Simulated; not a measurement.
# Calculated records

```json
{"subject": "Cr2N(OH)2 MXene monolayer in a perpendicular field", "lattice_ang": [[2.9956, 0.0, -0.0], [-1.4978, 2.5942, 0.0], [0.0, 0.0, 24.4934]], "atoms": [["H", 0.3333, 0.6667, 0.3674], ["O", 0.3333, 0.6667, 0.4072], ["Cr", 0.6667, 0.3333, 0.454], ["N", 1.0, 0.0, 0.5], ["Cr", 0.3333, 0.6667, 0.546], ["O", 0.6667, 0.3333, 0.5928], ["H", 0.6667, 0.3333, 0.6326]], "method": "plane-wave DFT, PBE-D3(BJ), built-in PAW (and 1 further level or step)", "program": "unnamed code", "settings_of_one_run": "cutoff 420 eV, 18×18×1 k-mesh, smearing width 0.02585 eV, collinear spin, 1 layers, stack Cr2N(OH)2 MXene monolayer, starting moments 0 0.01 2.26 -0.01 2.26 0.01 0 μB", "cost": "4 runs, 9.7 min in all on 2 threads of Intel Xeon Platinum 8375C at 2.90GHz (Ice Lake), shared host (the runs of this entry)", "notes": "In doubt: warnings of the run leave room for a lower electronic state (in some of the runs), so energies may not be the lowest and differences between runs may mislead. The run is spin-polarised, with a total moment of 0.22 μB a cell (absolute 5.77). The program’s warnings: seeded moment not kept, stability check not made and xc potential rough in thin density. There is no gap over 0.03 eV, with or without the field. The program flags that a lower electronic or magnetic state may exist in some of these runs, so differences between them are in doubt. The MXene’s terminations sit over the metal atoms of its far layer; the site over carbon or nitrogen, which some compounds prefer, was not run.", "results": {"gap_without_field": "none", "work_function_upper_face": "2.47 eV", "step_between_the_vacuum_levels": "0.0550 eV", "equivalent_conductor_thickness_atoms_held": "12.4 Å"}}
```

[Logs are printed without paths, hosts, clocks, repeated set-up lines and the standing remarks that a program may print on its own settings, such as how far it seeks lower states.]

[Hosts, paths, dates, database ids (printed as entryN), source tags and the programs' standing remarks are cut or masked in the printed files.]

[Maps of the electrostatic potential energy from the program leave out the sawtooth potential of an applied field or a dipole correction, so their vacuum need not be flat; planar profiles and work functions include it.]
